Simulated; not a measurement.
# What Rb3Sb (model cell, started as anti-ReO3 type) distorts into, part 3 of 3

Which phase does Rb3Sb (model cell, started as anti-ReO3 type) fall into along its unstable mode, and how much energy does it gain?

DFT PBEsol, scalar-relativistic, plane waves, PAW; PAW set soft_1.

So far. Step 5 (Energy along the mode, all amplitudes (two of the runs …): The lowest of the steps tried is at 0.45 Å, 1.32 meV/atom below the parent; the bottom of the well need not coincide with a step. Step 7 (The new phase in its own primitive cell): The largest force component left is 0.051 meV/Å and the pressure is 0.000 GPa, within the tolerances set. The cell now holds 83.94 Å³/atom. The relaxed cell has a = 9.725, c = 14.202 Å (conventional setting).

The structure was built from a prototype and need not be the compound's stable phase.

## (8) Modes of the new phase

A relaxed structure may still be a saddle point, so its zone-centre modes are computed. No field response is asked, since the mesh shows no gap.

input.yaml

```yaml
crystal:
  lattice:
    - [-4.8622787853, 4.8622787853, 7.1009671087]
    - [4.8622787853, -4.8622787853, 7.1009671087]
    - [4.8622787853, 4.8622787853, -7.1009671087]
  atoms:
    - { symbol: Sb, position: [0.0, 0.0, 0.0] }
    - { symbol: Sb, position: [0.5, 0.5, 0.0] }
    - { symbol: Rb, position: [0.25, 0.25, 0.0] }
    - { symbol: Rb, position: [0.75, 0.75, 0.0] }
    - { symbol: Rb, position: [0.8130372922, 0.6869627078, 0.5] }
    - { symbol: Rb, position: [0.1869627078, 0.3130372922, 0.5] }
    - { symbol: Rb, position: [0.6869627078, 0.1869627078, 0.8739254157] }
    - { symbol: Rb, position: [0.3130372922, 0.8130372922, 0.1260745843] }
kpoints:
  mp_grid: { grid: [6, 6, 6] }
hamiltonian:
  xc: pbesol
  pseudopotentials: { kind: paw, paw: { folder: soft_1 }, xc_functional: pbe }
scf:
  occupations: { method: methfessel_paxton, width: 0.2 }
output:
  eigenvalues: true
phonons:
  method: dfpt
```

Command:

```sh
$ dft run input.yaml --threads 4 --pin off --max-ram 10240MiB --backend cpu --events-out ev --progress --plain --runs-dir out
```

Numbers of over 12 decimals in the logs are rounded to 6 here.

The log of the run:

```text
[...]
Crystal: 8 atoms, lattice volume = 671.517 Å³
Basis set: ecut = 420 eV, 13171 PW (Γ), exchange–correlation on 144×144×144 points (8 copies of the dense FFT grid, shifted against one another)
Bands: 51, of which v1, the nominal top of the filled ones, is band 42 counted from 1 (41 counted from 0)
Symmetry: 16 space group operations
k-points: 112 of 216 (irreducible under 1 space group operation, time reversal used)
[...]
SCF iter   1: F=—  HF=-32121.899228 eV  |F-HF|=—  |Δ(HF+E_count)|=         —  Δρ=1.96e-2  dr2=4.64e0  ethr=3.10e-3  ⟨swp⟩=9.0  Hψ=26549  notcnv=0
[...]
SCF iter  11: F=-32119.975061 eV  HF=-32119.975061 eV  |F-HF|=7.28e-12  |Δ(HF+E_count)|=  1.53e-10  S|Δr|=    0.00e0  Δρ=1.73e-8  dr2=2.90e-12  ethr=1.00e-12  ⟨swp⟩=19.4  Hψ=39449  notcnv=0
SCF 1 converged in 11 iterations: F = -32119.975061 eV  dr2 = 2.90e-12
[...]
DFPT response loops at Γ: preconditioner auto → none (partly filled bands, converged f_vac=0.376); β = 0.50; Broyden in place of MSR1
the run's response loops start from zero, take more passes and end by a threshold: the memory limit or budget leaves too little room for the subspace of the ground state's own states beside the solves, or none could be made (phonons.method)
SCF converged after 11 iterations
[...]
Free energy (F): -32119.975061 eV
[...]
Internal energy: -32119.998709 eV  (E = F + TS)
E sigma→0 (E₀):  -32119.980973 eV
Entropy (-TS):   0.023648 eV (2.956 meV/atom)
Fermi energy:    1.678821 eV
[...]
--- Band table (eV; the first three rows and the last of 112) ---
  k-point 0: bands = [... 38 lower, 0.8021, 1.3535, 1.5776, 1.5776, 1.6118, 3.1182, 3.3350, 3.3999, ... 5 higher]
  k-point 1: bands = [... 38 lower, 0.9544, 1.1437, 1.5794, 1.6020, 1.7268, 2.9244, 3.3750, 3.4038, ... 5 higher]
  k-point 2: bands = [... 38 lower, 0.8231, 1.3091, 1.5828, 1.5833, 2.0530, 2.7490, 3.1184, 3.4194, ... 5 higher]
  k-point 111: bands = [... 38 lower, 0.8003, 1.5225, 1.5225, 1.5380, 2.2656, 2.6049, 2.6586, 3.5544, ... 5 higher]
--- Phonons (Γ-DFPT): 6 representative perturbations + reference, on 112 of 216 k-points (Σ response iterations 48) ---
  k mesh reduced under 1 symmetry operation, with k and −k counted as one. Each operation leaves every solved perturbation unchanged. A smaller set is not used because it would not reduce the number of displacements times k-points to solve
  ASR residual: 4.572e-4 → 0.000e0 eV/Å²; symmetrization residual: 1.286e-4 eV/Å²
  ASR residual per site (eV/Å²): 1.66e-4 1.66e-4 4.57e-4 4.57e-4 1.95e-4 1.95e-4 1.95e-4 1.95e-4
  Γ frequencies (cm⁻¹): -12.34 -12.34 0.00 0.00 0.00 24.38 24.38 24.93 31.43 39.00 39.00 40.38 42.74 42.74 51.29 74.18 77.16 77.16 79.81 80.63 91.00 103.29 103.29 104.99
  non-analytic LO–TO correction: not included (Born effective charges unavailable; polar crystals: no LO–TO splitting at Γ)
```

Elapsed: 33 min, on 4 threads of Arm Neoverse V1, shared host; peak memory 8.4 GiB.

Numbers from this step:

```yaml
sum_rule_residual_before_enforcement: 4.57e-4 eV/Å²
point_group: 4/mmm
highest_optical_mode_at_the_zone_centre_no_lo_to_term: 105.0 cm⁻¹
lowest_optical_zone_centre_mode: -12.34 cm⁻¹
```

Patterns of degenerate modes are one choice out of their space. Modes at Γ, with each element's share of the kinetic energy (negative means imaginary):

| mode | frequency (cm⁻¹) | symmetry | Sb % | Rb % |
| --- | --- | --- | --- | --- |
| 1 | -12.3 | Eg | 0 | 100 |
| 2 | -12.3 | Eg | 0 | 100 |
| 3 | 0.0 | acoustic | 32 | 68 |
| 4 | 0.0 | acoustic | 32 | 68 |
| 5 | 0.0 | acoustic | 32 | 68 |
| 6 | 24.4 | Eu | 3 | 97 |
| 7 | 24.4 | Eu | 3 | 97 |
| 8 | 24.9 | B1u | 0 | 100 |
| 9 | 31.4 | A1g | 0 | 100 |
| 10 | 39.0 | Eu | 35 | 65 |
| 11 | 39.0 | Eu | 35 | 65 |
| 12 | 40.4 | A2u | 31 | 69 |
| 13 | 42.7 | Eg | 0 | 100 |
| 14 | 42.7 | Eg | 0 | 100 |
| 15 | 51.3 | B2g | 0 | 100 |
| 16 | 74.2 | A1u | 100 | 0 |
| 17 | 77.2 | Eu | 92 | 8 |
| 18 | 77.2 | Eu | 92 | 8 |
| 19 | 79.8 | B1g | 0 | 100 |
| 20 | 80.6 | A2g | 0 | 100 |
| 21 | 91.0 | A2g | 0 | 100 |
| 22 | 103.3 | Eu | 38 | 62 |
| 23 | 103.3 | Eu | 38 | 62 |
| 24 | 105.0 | A2u | 37 | 63 |

Displacements in mode 1 (-12.3 cm⁻¹), the largest set to 1:
```
Sb1  0.00  0.00  0.00
Sb2  0.00  0.00  0.00
Rb3 -0.37  1.00  0.00
Rb4  0.37 -1.00  0.00
Rb5  0.00  0.00  0.46
Rb6  0.00  0.00 -0.46
Rb7  0.00  0.00  1.00
Rb8  0.00  0.00 -1.00
```

Displacements in mode 21 (91.0 cm⁻¹), the largest set to 1:
```
Sb1  0.00  0.00  0.00
Sb2  0.00  0.00  0.00
Rb3  0.00  0.00 -1.00
Rb4  0.00  0.00  1.00
Rb5  0.50  0.50  0.00
Rb6 -0.50 -0.50  0.00
Rb7 -0.50  0.50  0.00
Rb8  0.50 -0.50  0.00
```

Before it was imposed, the acoustic sum rule was missed by 4.6e-4 eV/Å². Small misses are needed for a sound result but don't prove that mesh and cutoff are converged. The lowest optical mode is imaginary, 12.3i cm⁻¹, so the energy falls along it.

## (9) Outcome

* unstable mode of the parent: q = (-0.5, -0.5, -0.5), 12i cm⁻¹
* depth at the lowest point sampled: 1.32 meV/atom
* largest atomic shift at that point: 0.45 Å
* space group reached (within 0.01 Å): I4/mcm
* energy gained over the parent (first relaxation, on the mesh of the frozen mode): 4.87 meV/atom
* volume per atom, phase reached: 83.9 Å³
* lowest optical zone-centre mode, phase reached: -12.3 cm⁻¹
* highest optical mode at the zone centre (no LO-TO term), phase reached: 105 cm⁻¹

In words: Along this mode the structure falls into I4/mcm, 4.87 meV/atom below the parent. At the parent's cell the well is 1.319 meV/atom deep on the steps tried, with its lowest point at a shift of 0.45 Å. Relaxing atoms and cell changes the gain by +3.55 meV/atom against the lowest step (energies at zero smearing). Most of the total comes from this relaxation. The new phase still has an imaginary mode at the zone centre of its cell, so it is a saddle point on the way to a lower structure. Of the 4 patterns followed to their end from this parent, this one ends 25.1 meV/atom above the lowest, R-3c. Another end point lies within 1 meV/atom; how such a difference moves with mesh and cutoff was not tested. Each path keeps the symmetry of its pattern, so a lower phase may lie along a pattern not tried. With no gap, or one that is small against the smearing, the frequencies hang on the k mesh and the smearing, most of all near Kohn anomalies. Spin-orbit coupling is left out, which can matter for the heavy elements here. The PAW files were made for PBE and serve the other functionals too. A phonon run warned that its eigensolver left some bands unconverged in a pass. The starting cell was built on a prototype and not taken from a measurement, so the phase need not exist.

[Logs are printed without paths, hosts, clocks, repeated set-up lines and the standing remarks that a program may print on its own settings, such as how far it seeks lower states.]

[Hosts, paths, dates, database ids (printed as entryN), source tags and the programs' standing remarks are cut or masked in the printed files.]
